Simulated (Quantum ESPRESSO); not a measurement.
# LuInN2 (invented, started as alpha-NaFeO2): band edges, effective masses and transport, part 6 of 8

Wanted: the gap, valleys, effective masses and constant-relaxation-time transport of LuInN2 (invented, started as alpha-NaFeO2).

Quantum ESPRESSO 7.5; DFT PBE, scalar-relativistic, plane waves, SSSP efficiency pseudopotentials.

So far, gap on the ground-state mesh (eV): step 2 (a first look on a coarse mesh) 1.82; step 3 (relaxation) 1.21. The relaxed cell has a = 3.387, c = 16.082 Å (conventional setting).

### 7. Search between mesh points

An extremum need not lie on a mesh point. Small steps around each candidate give slope and curvature, and a Newton step moves towards the true extremum.

File bands.in:

```
 &control
  verbosity = 'high'
    calculation='bands',
    prefix='x',
    outdir='./tmp',
    pseudo_dir='./pseudo',
 /
 &system
  nbnd = 34
    ibrav=0,
    nat=4,
    ntyp=3,
    ecutwfc=60.0,
    ecutrho=480.0,
    occupations='fixed',
 /
 &electrons
  diago_full_acc = .true.
  diago_thr_init = 1.0d-9
    conv_thr=1.0d-12,
    mixing_beta=0.7,
    electron_maxstep=100,
 /
ATOMIC_SPECIES
 In    114.8180  In.upf
 Lu    174.9668  Lu.upf
 N      14.0070  N.upf
CELL_PARAMETERS angstrom
     1.693300925    0.977627745    5.360695482
    -1.693300925    0.977627745    5.360695482
     0.000000000   -1.955255490    5.360695482
ATOMIC_POSITIONS crystal
 In     0.000000000   0.000000000   0.000000000
 Lu     0.500000000   0.500000000   0.500000000
 N      0.248737837   0.248737837   0.248737837
 N      0.751262163   0.751262163   0.751262163
K_POINTS crystal
 19
   0.000000000  0.083333333 -0.083333333 1
   0.024453029  0.058880305 -0.083333333 1
   0.014117963  0.097451296 -0.111569259 1
   0.077414025  0.160747359 -0.005919308 1
   0.027273810  0.076025338 -0.103299148 1
   0.007307995  0.056059524 -0.063367519 1
   0.072030885  0.120782413 -0.028593351 1
  -0.037449080  0.011302449 -0.138073316 1
   0.064722889  0.148056223 -0.048559165 1
  -0.044757075  0.038576258 -0.158039130 1
  -0.024453029  0.107786362 -0.083333333 1
  -0.014117963  0.069215371 -0.055097408 1
  -0.077414025  0.005919308 -0.160747359 1
  -0.027273810  0.090641329 -0.063367519 1
  -0.007307995  0.110607143 -0.103299148 1
  -0.072030885  0.045884254 -0.138073316 1
   0.037449080  0.155364218 -0.028593351 1
  -0.064722889  0.018610444 -0.118107501 1
   0.044757075  0.128090408 -0.008627537 1
```

Started as:

```console
> OMP_NUM_THREADS=1 mpirun -n 4 pw.x -nk 4 -in bands.in > bands.out
```

What it wrote:

```text
[banner, memory and clock lines left out]
Program PWSCF v.7.5

     file In.upf: wavefunction(s)  5S renormalized
     file Lu.upf: wavefunction(s)  6S 0P 5D 0D 0F renormalized

     Atomic positions and unit cell read from directory:
     ./tmp/x.save/

     Message from routine setup:
     using ibrav=0 with symmetry is DISCOURAGED, use correct ibrav instead

     G-vector sticks info

     bravais-lattice index     =            0
     lattice parameter (alat)  =      10.7830  a.u.
     unit-cell volume          =     359.3161 (a.u.)^3
     number of atoms/cell      =            4
     number of atomic types    =            3
     number of electrons       =        48.00
     number of Kohn-Sham states=           34
     kinetic-energy cutoff     =      60.0000  Ry
     charge density cutoff     =     480.0000  Ry
     Exchange-correlation= PBE
                           (   1   4   3   4   0   0   0)

     celldm(1)=  10.783050  celldm(2)=   0.000000  celldm(3)=   0.000000
     celldm(4)=   0.000000  celldm(5)=   0.000000  celldm(6)=   0.000000

     crystal axes: (cart. coord. in units of alat)
               a(1) = (   0.296750   0.171329   0.939460 )
               a(2) = (  -0.296750   0.171329   0.939460 )
               a(3) = (   0.000000  -0.342658   0.939460 )

     reciprocal axes: (cart. coord. in units 2 pi/alat)
               b(1) = (  1.684917  0.972787  0.354814 )
               b(2) = ( -1.684917  0.972787  0.354814 )
               b(3) = (  0.000000 -1.945575  0.354814 )

     PseudoPot. # 1 for In read from file:
     ./pseudo/In.upf
     Pseudo is Ultrasoft + core correction, Zval = 13.0
     Using radial grid of 1241 points,  6 beta functions with:
                l(1) =   0
                l(2) =   0
                l(3) =   1
                l(4) =   1
                l(5) =   2
                l(6) =   2
     Q(r) pseudized with 0 coefficients

     PseudoPot. # 2 for Lu read from file:
     ./pseudo/Lu.upf
     Pseudo is Projector augmented-wave + core cor, Zval = 25.0
     Shape of augmentation charge: BESSEL
     Using radial grid of 1118 points,  8 beta functions with:
                l(1) =   0
                l(2) =   0
                l(3) =   1
                l(4) =   1
                l(5) =   2
                l(6) =   2
                l(7) =   3
                l(8) =   3
     Q(r) pseudized with 0 coefficients

     PseudoPot. # 3 for N  read from file:
     ./pseudo/N.upf
     Pseudo is Ultrasoft + core correction, Zval =  5.0
     Using radial grid of 1085 points,  4 beta functions with:
                l(1) =   0
                l(2) =   0
                l(3) =   1
                l(4) =   1
     Q(r) pseudized with 0 coefficients

     atomic species   valence    mass     pseudopotential
     In               13.00   114.81800     In( 1.00)
     Lu               25.00   174.96680     Lu( 1.00)
     N                 5.00    14.00700     N ( 1.00)

     12 Sym. Ops., with inversion, found

   Cartesian axes

     site n.     atom                  positions (alat units)
         1        In     tau(   1) = (   0.0000000   0.0000000   0.0000000  )
         2        Lu     tau(   2) = (   0.0000000   0.0000000   1.4091904  )
         3        N      tau(   3) = (  -0.0000000   0.0000000   0.7010379  )
         4        N      tau(   4) = (   0.0000000  -0.0000000   2.1173428  )

   Crystallographic axes

     site n.     atom                  positions (cryst. coord.)
         1        In     tau(   1) = (  0.0000000  0.0000000  0.0000000  )
         2        Lu     tau(   2) = (  0.5000000  0.5000000  0.5000000  )
         3        N      tau(   3) = (  0.2487378  0.2487378  0.2487378  )
         4        N      tau(   4) = (  0.7512622  0.7512622  0.7512622  )

     number of k points=    19
                       cart. coord. in units 2pi/alat
        k(    1) = (  -0.1404098   0.2431969  -0.0000000), wk =   0.1052632
        k(    2) = (  -0.0580071   0.2431969   0.0000000), wk =   0.1052632
        k(    3) = (  -0.1404098   0.3255995  -0.0000000), wk =   0.1052632
        k(    4) = (  -0.1404098   0.2431969   0.0824027), wk =   0.1052632
        k(    5) = (  -0.0821423   0.3014643  -0.0000000), wk =   0.1052632
        k(    6) = (  -0.0821423   0.1849294  -0.0000000), wk =   0.1052632
        [...]

                       cryst. coord.
        k(    1) = (   0.0000000   0.0833333  -0.0833333), wk =   0.1052632
        k(    2) = (   0.0244530   0.0588803  -0.0833333), wk =   0.1052632
        k(    3) = (   0.0141180   0.0974513  -0.1115693), wk =   0.1052632
        k(    4) = (   0.0774140   0.1607474  -0.0059193), wk =   0.1052632
        k(    5) = (   0.0272738   0.0760253  -0.1032991), wk =   0.1052632
        k(    6) = (   0.0073080   0.0560595  -0.0633675), wk =   0.1052632
        [...]

     Dense  grid:    63923 G-vectors     FFT dimensions: (  75,  75,  75)

     Smooth grid:    22597 G-vectors     FFT dimensions: (  54,  54,  54)

     Dynamical RAM for                 wfc:       1.46 MB

     Dynamical RAM for     wfc (w. buffer):       1.46 MB

     Dynamical RAM for           str. fact:       2.93 MB

     Dynamical RAM for           local pot:       0.00 MB

     Dynamical RAM for          nlocal pot:       2.84 MB

     Dynamical RAM for                qrad:      12.65 MB

     Dynamical RAM for          rho,v,vnew:      12.58 MB

     Dynamical RAM for           G-vectors:       3.83 MB

     Dynamical RAM for          h,s,v(r/c):       0.21 MB

     Dynamical RAM for          <psi|beta>:       0.03 MB

     Dynamical RAM for                 psi:       2.93 MB

     Dynamical RAM for                hpsi:       2.93 MB

     Dynamical RAM for                spsi:       2.93 MB

     Dynamical RAM for      wfcinit/wfcrot:       2.95 MB

     Dynamical RAM for           addusdens:     136.55 MB

     The potential is recalculated from file :
     ./tmp/x.save/charge-density

     Starting wfcs are   49 randomized atomic wfcs
     Checking if some PAW data can be deallocated...
       PAW data deallocated on    3 nodes for type:  2

     Band Structure Calculation
     Davidson diagonalization with overlap

     Computing kpt #:     1  of     5 on this pool

     Computing kpt #:     2  of     5 on this pool

     Computing kpt #:     3  of     5 on this pool

     Computing kpt #:     4  of     5 on this pool

     Computing kpt #:     5  of     5 on this pool

     ethr =  1.00E-09,  avg # of iterations = 33.7

     End of band structure calculation

          k =-0.1404 0.2432-0.0000 (  2816 PWs)   bands (ev):

   -39.9132 -10.8121 -10.5232 -10.4299   0.4091   0.6911   0.8867   0.9694
     0.9859   1.0514   2.5576   9.1507  11.2601  11.3097  11.3419  11.4395
    11.4886  11.4940  11.5291  12.2610  12.6147  13.3910  14.0697  14.6909
    17.1179  18.7098  19.5107  20.1713  20.2478  22.1558  23.2329  23.8632
    24.8960  25.0624

          k =-0.0580 0.2432 0.0000 (  2821 PWs)   bands (ev):

   -39.9143 -10.8176 -10.5011 -10.4234   0.3552   0.7363   0.8811   0.9496
     0.9928   1.0528   2.5144   9.0962  11.2708  11.3108  11.3350  11.4382
    11.4905  11.4938  11.5358  12.3349  12.7647  13.3542  14.2343  14.6782
    16.9416  18.6920  19.6424  19.9693  20.1604  22.4352  22.9737  23.9089
    24.8700  25.0523

          k =-0.1404 0.3256-0.0000 (  2813 PWs)   bands (ev):

   -39.9103 -10.7975 -10.5840 -10.4455   0.5278   0.6043   0.9064   0.9721
     1.0162   1.0495   2.6633   9.2894  11.2243  11.3160  11.3581  11.4419
    11.4838  11.4937  11.5130  12.0532  12.3647  13.2235  13.9509  14.6088
    17.4580  18.6855  19.4930  20.4397  20.5525  21.8150  23.3485  23.9567
    24.9247  25.1685

          k =-0.1404 0.2432 0.0824 (  2809 PWs)   bands (ev):

   -39.9132 -10.8127 -10.5231 -10.4299   0.4208   0.6969   0.8892   0.9692
     0.9880   1.0517   2.5261   9.1799  11.2600  11.3132  11.3445  11.4392
    11.4886  11.4963  11.5289  12.2343  12.6546  13.3302  14.1127  14.6269
    17.1597  18.6930  19.4432  20.0792  20.4125  22.1053  23.3399  23.7738
    24.9126  25.1886

     [... levels at further points cut ...]
          k =-0.1404 0.1849 0.0583 (  2815 PWs)   bands (ev):

   -39.9148 -10.8207 -10.4880 -10.4212   0.3332   0.7615   0.8767   0.9459
     0.9979   1.0538   2.4713   9.0813  11.2811  11.3089  11.3334  11.4373
    11.4914  11.4950  11.5396  12.3650  12.7916  13.5333  14.1619  14.6320
    16.8944  18.7437  19.4866  19.8917  20.2423  22.3660  23.1987  23.9123
    24.8612  24.9607

     XML data file, pseudopotentials, collected wavefunctions
```

It took 9.6 s on 4 MPI ranks of Intel Xeon 6975P-C (Granite Rapids), shared host; peak memory 0.23 GiB.

### 8. Locating the extrema

File bands.in:

```
 &control
  verbosity = 'high'
    calculation='bands',
    prefix='x',
    outdir='./tmp',
    pseudo_dir='./pseudo',
 /
 &system
  nbnd = 34
    ibrav=0,
    nat=4,
    ntyp=3,
    ecutwfc=60.0,
    ecutrho=480.0,
    occupations='fixed',
 /
 &electrons
  diago_full_acc = .true.
  diago_thr_init = 1.0d-9
    conv_thr=1.0d-12,
    mixing_beta=0.7,
    electron_maxstep=100,
 /
ATOMIC_SPECIES
 In    114.8180  In.upf
 Lu    174.9668  Lu.upf
 N      14.0070  N.upf
CELL_PARAMETERS angstrom
     1.693300925    0.977627745    5.360695482
    -1.693300925    0.977627745    5.360695482
     0.000000000   -1.955255490    5.360695482
ATOMIC_POSITIONS crystal
 In     0.000000000   0.000000000   0.000000000
 Lu     0.500000000   0.500000000   0.500000000
 N      0.248737837   0.248737837   0.248737837
 N      0.751262163   0.751262163   0.751262163
K_POINTS crystal
 19
   0.000000000  0.074849377 -0.074849377 1
   0.008151010  0.066698367 -0.074849377 1
   0.004705988  0.079555365 -0.084261352 1
   0.025804675  0.100654052 -0.049044702 1
   0.009091270  0.072413379 -0.081504648 1
   0.002435998  0.065758107 -0.068194106 1
   0.024010295  0.087332404 -0.056602716 1
  -0.012483027  0.050839082 -0.093096038 1
   0.021574296  0.096423673 -0.063257988 1
  -0.014919025  0.059930352 -0.099751309 1
  -0.008151010  0.083000387 -0.074849377 1
  -0.004705988  0.070143389 -0.065437402 1
  -0.025804675  0.049044702 -0.100654052 1
  -0.009091270  0.077285375 -0.068194106 1
  -0.002435998  0.083940647 -0.081504648 1
  -0.024010295  0.062366350 -0.093096038 1
   0.012483027  0.098859672 -0.056602716 1
  -0.021574296  0.053275081 -0.086440766 1
   0.014919025  0.089768402 -0.049947445 1
```

What it wrote:

```text
[banner, memory and clock lines left out]
Program PWSCF v.7.5

     file In.upf: wavefunction(s)  5S renormalized
     file Lu.upf: wavefunction(s)  6S 0P 5D 0D 0F renormalized

     Atomic positions and unit cell read from directory:
     ./tmp/x.save/

     Message from routine setup:
     using ibrav=0 with symmetry is DISCOURAGED, use correct ibrav instead

     G-vector sticks info

     bravais-lattice index     =            0
     lattice parameter (alat)  =      10.7830  a.u.
     unit-cell volume          =     359.3161 (a.u.)^3
[...]
k =-0.0986 0.2184-0.0000 (  2819 PWs)   bands (ev):

[...]
24.8716  24.9737

          k =-0.1261 0.2459 0.0000 (  2816 PWs)   bands (ev):

[...]
24.8930  25.0574

          k =-0.1261 0.2184 0.0275 (  2816 PWs)   bands (ev):

[...]
24.8811  25.0159

     [... levels at further points cut ...]
          k =-0.1261 0.1990 0.0194 (  2820 PWs)   bands (ev):

[...]
11.4909  11.4942  11.5388  12.3881  12.7437  13.5153  14.1610  14.6894
    16.8847  18.7296  19.5405  19.9895  20.1216  22.3987  23.1498  23.8694
    24.8700  24.9562

     XML data file, pseudopotentials, collected wavefunctions
```

The job ended after 10 s (4 MPI ranks; peak memory 0.23 GiB).

(Continued in part 7 of 8.)

[Launcher and loader lines and one remark on files are left out of these logs.]

[Logs are printed without paths, hosts, clocks, repeated set-up lines and the standing remarks that a program may print on its own settings, such as how far it seeks lower states.]

[Hosts, paths, dates, database ids (printed as entryN), source tags and the programs' standing remarks are cut or masked in the printed files.]
